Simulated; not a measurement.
# Calculated records

### Work function of Ag(110): what the settings cost and change

The cell holds 7 atoms: 7 Ag. Cell: a = 4.090 Å, b = 2.892 Å, c = 26.676 Å, α = 90.0°, β = 90.0°, γ = 90.0°. Vacuum lies along c.

```xyz
7
Lattice="4.0900 0.0000 0.0000 0.0000 2.8921 0.0000 0.0000 0.0000 26.6762" Properties=species:S:1:pos:R:3
Ag    0.0000    0.0000    9.0000
Ag    2.0450    1.4460   10.4460
Ag    0.0000    0.0000   11.8921
Ag    2.0450    1.4460   13.3381
Ag    0.0000    0.0000   14.7841
Ag    2.0450    1.4460   16.2302
Ag    0.0000    0.0000   17.6762
```

- method: plane-wave DFT, PBE, built-in PAW
- program: unnamed code
- settings of one run: metal Ag, face 110, setting cutoff 200 eV
- cost: 13 runs, 29 min in all on 2 threads of Arm Neoverse N1, shared host (the runs of this entry)
- notes: The program’s warnings: cutoff below recommended, vacuum density over bound and xc potential rough in thin density. Against the finest mesh, 15 points along a, the coarser ones are off by -0.26 (2), +0.04 (3) and -0.01 (7) eV. The program marks the value as in doubt in “cutoff 200 eV”. The ladder’s slabs use the tabulated experimental lattice constant (two decimals; a low-temperature value for the alkali metals).
- work function, cutoff 200 eV: 4.574 eV
- work function, cutoff 420 eV: 4.120 eV
- work function, cutoff 600 eV: 4.120 eV
- work function, mesh 2x2: 3.863 eV

The run at the highest cutoff gives 4.12 eV, and the settings tried spread the value from 3.86 to 4.57 eV. Against 600 eV, a cutoff of 200 eV is off by +0.455 eV.

[Logs are printed without paths, hosts, clocks, repeated set-up lines and the standing remarks that a program may print on its own settings, such as how far it seeks lower states.]

[Hosts, paths, dates, database ids (printed as entryN), source tags and the programs' standing remarks are cut or masked in the printed files.]

[Maps of the electrostatic potential energy from the program leave out the sawtooth potential of an applied field or a dipole correction, so their vacuum need not be flat; planar profiles and work functions include it.]
